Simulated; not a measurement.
# Stack of 1T-MnCl2 under 1T-ZrS2, unshifted in a perpendicular field, part 3 of 3

Aim: how the stack of 1T-MnCl2 under 1T-ZrS2, unshifted screens a field along its normal, and what the field does to its bands. A positive field points along +c.

Plane-wave DFT, PBE-D3(BJ), built-in PAW (the session's first sound run).

So far, gap along the path (eV): step 3 (atoms held, field 0) 1.03; step 4 (field 0.1 V/Å) 1.11; step 5 (field -0.1 V/Å) 0.895; step 6 (field 0.2 V/Å) 1.11; step 7 (field -0.2 V/Å) 0.757.

## Step 8: Atoms held, field 0.35 V/Å

The input, input.yaml:

```yaml
crystal:
  lattice:
    - [3.6491990364, 0.0, 0.0]
    - [-1.8245995182, 3.160299069, 0.0]
    - [0.0, 0.0, 26.6704307057]
  atoms:
    - { symbol: Cl, position: [0.6666666667, 0.3333333333, 0.3374523681], spin: 0.12 }
    - { symbol: Mn, position: [0.0, 0.0, 0.390097096], spin: 4.36 }
    - { symbol: Cl, position: [0.3333333333, 0.6666666667, 0.4423261998], spin: 0.12 }
    - { symbol: S, position: [0.6666666667, 0.3333333333, 0.5533361075] }
    - { symbol: Zr, position: [0.0, 0.0, 0.6078768557] }
    - { symbol: S, position: [0.3333333333, 0.6666666667, 0.6625476319] }
magnetization:
  spin_polarized: true
kpoints:
  mp_grid: { grid: [18, 18, 1] }
  band_path:
    path: [[0, 0, 0], [0.5, 0, 0], [0.33333333, 0.33333333, 0], [0, 0, 0]]
    npoints: 16
hamiltonian:
  xc: pbe
  dispersion: d3bj
scf:
  occupations: { method: fermi_dirac, width: 0.05 }
  convergence: { dr2_threshold: 1.0e-10 }
efield:
  axis: 3
  dipole_correction: true
  ramp_position: 0.97
  ramp_width: 0.06
  amplitude: 0.35
output:
  dos: { projected: true, e_range: [-6, 5] }
  bader: true
  write_potential: true
  write_density: true
  volumetric_format: npy
  elf: true
```

On the command line:

```sh
$ dft run input.yaml --threads 4 --pin off --max-ram 6144MiB --backend cpu --events-out ev --progress --plain --runs-dir out
```

Numbers of over 12 decimals in the logs are rounded to 6 here.

The program printed:

```text
[...]
Crystal: 6 atoms, lattice volume = 307.578 Å³
Basis set: ecut = 420 eV, 5933 PW (Γ)
Bands: 35, of which v1, the nominal top of the filled ones, is band 27 counted from 1 (26 counted from 0)
Symmetry: 6 space group operations
k-points: 37 of 324 (time reversal used)
[...]
Starting moments: Σ|m| = 4.6 μB on 3 of 6 sites
[...]
--- Bader charges: 6 sites ---
  site symbol  charge [e]  shift [e]    m [muB]
     0     Cl     -0.6831     0.0007     0.2186
     1     Mn      1.3416     0.0015     4.5551
     2     Cl     -0.6640     0.0008     0.2202
     3      S     -1.0501     0.0006     0.0033
     4     Zr      2.0776     0.0012     0.0018
     5      S     -1.0221     0.0006     0.0010
  estimated error of the sums over rays = 8.4e-4 e
[key lines of the parts left out:]
SCF converged after 18 iterations
Magnetization: 5.0000 μB (29.0000 up, 24.0000 down)
Free energy (F): -12055.226160 eV
Fermi energy:    -0.133537 eV
Dipole field:    D = 0.111695 V/Å  (p = 0.189858 e·Å, saw-weighted, corrected)
```

Elapsed: 62 s, on 4 threads of Arm Neoverse V2, shared host; peak memory 1.2 GiB; 4 min of CPU time.

The dipole is 0.190 e·Å, 0.195 e·Å from its value without field, and the gap 1.115 eV.

## Step 9: Response, atoms held

This step: plane-wave DFT, PBE-D3(BJ), built-in PAW; response to a field along the normal, atoms held.

The dipoles give the slope, and the difference of two potentials shows where the field is screened.

Numbers from this step:

```yaml
equivalent_conductor_thickness_p_eps_0ae: 8.768 Å
distance_between_the_outer_atoms: 8.670 Å
```

The dipole of the cell by applied field:

```tsv
applied field (V/Å)	dipole of the cell (e·Å)
-0.200	-0.117
-0.100	-0.0613
0.000	-0.00536
0.100	0.0505
0.200	0.106
0.350	0.190
```

The total moment stays at 5.00 μB for applied field from -0.2 to 0.35 V/Å.

Local field over the applied field, running mean. From the potentials at -0.1 and 0.1 V/Å; running mean over 2.5 Å. Table of local field over applied field by z:

```tsv
z (Å)	local field over applied field
4.5	1.000
5.0	0.999
5.5	0.995
6.0	0.984
6.5	0.953
7.0	0.874
7.5	0.740
8.0	0.577
8.5	0.415
9.0	0.289
9.5	0.214
10.0	0.183
10.5	0.176
11.0	0.188
11.5	0.224
12.0	0.292
12.5	0.371
13.0	0.415
13.5	0.402
14.0	0.337
14.5	0.231
15.0	0.133
15.5	0.0781
16.0	0.0594
16.5	0.0618
17.0	0.0856
17.5	0.155
18.0	0.284
18.5	0.454
19.0	0.633
19.5	0.797
20.0	0.913
20.5	0.968
21.0	0.989
21.5	0.997
22.0	0.999
22.5	1.000
```

Electrons, planar mean, per unit field. Induced electron density against z:

z (Å), induced electron density (e/Å³ per V/Å) and a bar from the least value:
```
      4.5    0.00000 ################
      5.0    0.00000 ################
      5.5    0.00002 ################
      6.0    0.00006 ################
      6.5    0.00021 #################
      7.0    0.00065 ###################
      7.5    0.00175 #######################
      8.0    0.00339 ##############################
      8.5    0.00263 ###########################
      9.0    0.00092 ####################
      9.5   -0.00031 ###############
     10.0   -0.00097 ############
     10.5    0.00029 #################
     11.0    0.00104 ####################
     11.5   -0.00017 ###############
     12.0   -0.00141 ##########
     12.5   -0.00270 #####
     13.0   -0.00130 ##########
     13.5    0.00152 ######################
     14.0    0.00312 #############################
     14.5    0.00138 ######################
     15.0    0.00046 ##################
     15.5   -0.00023 ###############
     16.0   -0.00031 ###############
     16.5    0.00041 ##################
     17.0    0.00007 ################
     17.5   -0.00058 #############
     18.0   -0.00173 #########
     18.5   -0.00378 
     19.0   -0.00269 #####
     19.5   -0.00118 ###########
     20.0   -0.00042 ##############
     20.5   -0.00014 ###############
     21.0   -0.00004 ################
     21.5   -0.00001 ################
     22.0    0.00000 ################
     22.5    0.00000 ################
```

By hand: between -0.1 and 0.1 V/Å the dipole changes by 0.1118 e·Å, a slope of 0.5588 e·Å²/V. A perfect conductor of thickness t has p = ε₀AEt, so t = 180.95 × 0.5588 / 11.533 = 8.77 Å (e/ε₀ = 180.95 V·Å, A in Å²).

The induced dipole is that of a conductor 8.77 Å thick.

## Step 10: A changed input

This step: plane-wave DFT, PBE-D3(BJ), built-in PAW.

A run with a changed input: it repeats the earlier run at 0.1 V/Å with scf.algorithm to direct_min, scf.occupations.width from 0.05 removed and scf.occupations.method from fermi_dirac to tetrahedron.

Changes to input.yaml since step 8:

```diff
@@ -23,4 +23,5 @@
 scf:
-  occupations: { method: fermi_dirac, width: 0.05 }
+  occupations: { method: tetrahedron }
   convergence: { dr2_threshold: 1.0e-10 }
+  algorithm: direct_min
 efield:
@@ -30,6 +31,4 @@
   ramp_width: 0.06
-  amplitude: 0.35
+  amplitude: 0.1
 output:
-  dos: { projected: true, e_range: [-6, 5] }
-  bader: true
   write_potential: true
@@ -37,2 +36 @@
   volumetric_format: npy
-  elf: true
```

The program printed:

```text
Error: inconsistent input (scf.algorithm, scf.occupations.method): direct minimisation with tetrahedron occupations — the free energy that is minimised is that of smeared or fixed occupations, and a tetrahedron fill has neither; use a smearing scheme or fixed occupations, or the default algorithm without scf.convergence.dm_fallback
```

Run time: 0.01 s. Hardware: 4 threads; peak memory 0.07 GiB.

The program refused the input before any cycle.

The program's message: “Error: inconsistent input (scf.algorithm, scf.occupations.method): direct minimisation with tetrahedron occupations — the free energy that is minimised is that of smeared or fixed occupations, and a t …”

## Step 11: A changed input

This step: plane-wave DFT, PBE-D3(BJ), built-in PAW, but for the change named below.

Another changed input: it repeats the earlier run at 0.1 V/Å with kpoints.mp_grid.shift to [0.5, 0.5, 0.0] and hamiltonian.xc from pbe to r2scan.

Changes to input.yaml since step 10:

```diff
@@ -15,3 +15,3 @@
 kpoints:
-  mp_grid: { grid: [18, 18, 1] }
+  mp_grid: { grid: [18, 18, 1], shift: [0.5, 0.5, 0.0] }
   band_path:
@@ -20,8 +20,7 @@
 hamiltonian:
-  xc: pbe
+  xc: r2scan
   dispersion: d3bj
 scf:
-  occupations: { method: tetrahedron }
+  occupations: { method: fermi_dirac, width: 0.05 }
   convergence: { dr2_threshold: 1.0e-10 }
-  algorithm: direct_min
 efield:
```

The program printed:

```text
Warning: crystal.symmetry: narrowed to the stabiliser of the k-point mesh — unitary ops 6 → 2; excluded 4 operations that carry a point of the 18×18×1 mesh (shift [0.5, 0.5, 0]) off the mesh (the run samples exactly the mesh kpoints.mp_grid names, as under crystal.symmetry.detect: false, and its converged state has the mesh's symmetry, not the crystal's; ε∞, the Born charges and the force constants of a linear response (`dielectric:` by the response, `phonons.method: dfpt`) are averaged over those of the crystal's operations that the state keeps within a tolerance, where `mesh_tensors`, `unaveraged_element` or `gamma_mean_max_change_ev_ang2` stands beside them; [rest of the remark cut]
Warning: the engine holds no damping parameters fitted to this dispersion correction and functional, so the run takes those fitted to r2scan beside the three-body term, which d3bj leaves out (hamiltonian.dispersion, under Limitations)
[...]
Crystal: 6 atoms, lattice volume = 307.578 Å³
Basis set: ecut = 500 eV, 7885 PW (Γ), exchange–correlation on 108×108×800 points (64 copies of the dense FFT grid, shifted against one another)
Bands: 35, of which v1, the nominal top of the filled ones, is band 27 counted from 1 (26 counted from 0)
Symmetry: 2 space group operations
k-points: 90 of 324 (time reversal used)
[...]
Starting moments: Σ|m| = 4.6 μB on 3 of 6 sites
[...]
SCF iter   1: F=—  HF=-12087.044372 eV  |F-HF|=—  |Δ(HF+E_count)|=         —  Δρ=2.40e-2 (↑2.40e-2 ↓1.57e-2)  dr2=3.69e0  dr2_τ=3.91e-2  dr2_m=5.26e-1  M=5.000 μB ∫|m|=5.001 μB  β_m=1.00  ethr=3.10e-3  p=0.000 e·Å  D=9.93e-8 V/Å  ΔV_dip=-0.00 eV  dr2_dipole=8.71e-3  V_vac-E_F(+/−)=7.24/4.81 eV  ⟨swp⟩=9.4  Hψ=32029  notcnv=0  defer=3
[...]
SCF iter  18: F=-12088.538980 eV  HF=-12088.538980 eV  |F-HF|=2.47e-10  |Δ(HF+E_count)|=  2.47e-10  Δρ=3.45e-8 (↑3.45e-8 ↓3.22e-8)  dr2=1.22e-11  dr2_τ=1.18e-13  dr2_m=2.48e-13  M=5.000 μB ∫|m|=5.001 μB  ethr=1.00e-12  p=0.049 e·Å  D=2.90e-2 V/Å  ΔV_dip=-0.77 eV  dr2_dipole=1.64e-14  V_vac-E_F(+/−)=6.74/5.08 eV  ⟨swp⟩=11.8  Hψ=19689  notcnv=0
SCF 1 converged in 18 iterations: F = -12088.538980 eV  dr2 = 1.22e-11
[...]
this state was not tested for a lower state beside it, because the mixer in use, unlike msr1, does not test its closes by its own steps (another_mixer; see scf.mixing.algorithm and scf.lower_state_search)
[...]
SCF converged after 18 iterations
Magnetization: 5.0000 μB (29.0000 up, 24.0000 down)
Absolute magnetization: 5.0014 μB (∫|ρ↑−ρ↓|, with the PAW one-centre terms)
[...]
Per-site moments (μB) at R_I (Å): [(0.102054, 1.044388), (4.447009, 1.041859), (0.103299, 1.041859), (0.000450792, 1.056098), (0.00099498, 1.056098), (0.000282134, 1.056912)]
Free energy (F): -12088.538980 eV
[...]
Internal energy: -12088.538980 eV  (E = F + TS)
E sigma→0 (E₀):  -12088.538980 eV
Entropy (-TS):   -0.000000 eV (-0.000 meV/atom)
Fermi energy:    -0.457260 eV
Dipole field:    D = 0.028987 V/Å  (p = 0.049271 e·Å, saw-weighted, corrected)
Work function:   not extracted (applied field tilts the vacuum); planar V_es + V_field profile in the machine report
[...]
--- Band table (eV; the first three rows and the last of 180) ---
  k-point 0 ↑: bands = [... 23 lower, -3.1523, -1.8426, -1.5113, -1.4818, -1.3115, -1.2210, 0.9155, 0.9565, ... 4 higher]
  k-point 1 ↑: bands = [... 23 lower, -3.0511, -1.8112, -1.7470, -1.5720, -1.5130, -1.4168, 0.9769, 1.1833, ... 4 higher]
  k-point 2 ↑: bands = [... 23 lower, -2.9926, -2.3807, -1.9024, -1.6952, -1.5576, -1.4720, 0.9430, 1.5089, ... 4 higher]
  k-point 89 ↓: bands = [... 23 lower, -2.1134, 0.3000, 1.3688, 2.4614, 2.5009, 2.6797, 3.0323, 3.0544, ... 4 higher]
```

The job ended after 3.5 min (4 threads; peak memory 3.1 GiB; 14 min of CPU time).

This step gave:

```
site moments                      : 0.1021, 4.447, 0.1033, 4.51e-4, 9.95e-4, 2.82e-4 μB
dipole along the normal           : 0.04927 e·Å
gap along the path                : 1.440 eV
gap, the smaller of path and mesh : 1.440 eV
```

Deep bands are left out, so band numbers here count from the lowest band kept and differ from the log's. Electronic bands along the path, in eV, zero at the Fermi level of the run, which the smearing sets inside the gap; # counts the bands kept:

```tsv
point	up #14	up #16	up #17	up #18	down #10	down #11	down #12	down #13
Γ	-1.01	-0.69	-0.69	1.33	-1.43	-0.69	-0.69	1.33
halfway	-1.55	-1.14	-1.09	1.15	-2.84	-1.54	-1.14	1.15
M	-1.88	-1.18	-1.10	0.75	-2.98	-1.86	-1.65	0.75
halfway	-2.54	-1.29	-1.24	1.47	-2.87	-2.53	-1.94	1.47
K	-2.54	-1.38	-1.34	2.13	-2.57	-2.54	-2.31	2.13
halfway	-2.24	-1.38	-1.10	1.78	-2.65	-2.24	-1.19	1.78
Γ	-1.01	-0.69	-0.69	1.33	-1.43	-0.69	-0.69	1.33
```

```tsv
quantity	this run	earlier run	difference
dipole along the normal (e·Å)	0.04927	0.05047	-0.0012
gap along the path (eV)	1.440	1.105	0.33
total moment (μB)	5.000	5.000	4.7e-7
```

What moves beyond 0.01 in its unit (for the dipole 0.5 % and 5e-5 e·Å): gap along the path (+0.335 eV) and dipole along the normal (-0.0012 e·Å).

## Step 12: Results

```
gap without field                          : 1.03 eV
ionisation energy, upper face              : 6.34 eV
electron affinity, upper face              : 5.31 eV
step between the vacuum levels             : 0.0841 eV
equivalent conductor thickness, atoms held : 8.77 Å
```

In words: The induced dipole equals that of a perfect conductor 8.77 Å thick, while the outer atoms lie 8.67 Å apart; an out-of-plane ε follows only once a thickness t is chosen, by 1 − 1/ε = 8.77 Å / t. The two faces differ: the vacuum level above lies 0.08 eV higher than the one below. The gap goes from 1.03 eV to 1.11 eV at 0.35 V/Å. With the field reversed the gap is 0.76 eV at -0.2 V/Å. Semilocal functionals give gaps that are too small, and excitons are not included. The magnetic order is the one reached from the typed start; other orders were not compared. Spin-orbit coupling is left out.

[Logs are printed without paths, hosts, clocks, repeated set-up lines and the standing remarks that a program may print on its own settings, such as how far it seeks lower states.]

[Hosts, paths, dates, database ids (printed as entryN), source tags and the programs' standing remarks are cut or masked in the printed files.]

[Maps of the electrostatic potential energy from the program leave out the sawtooth potential of an applied field or a dipole correction, so their vacuum need not be flat; planar profiles and work functions include it.]
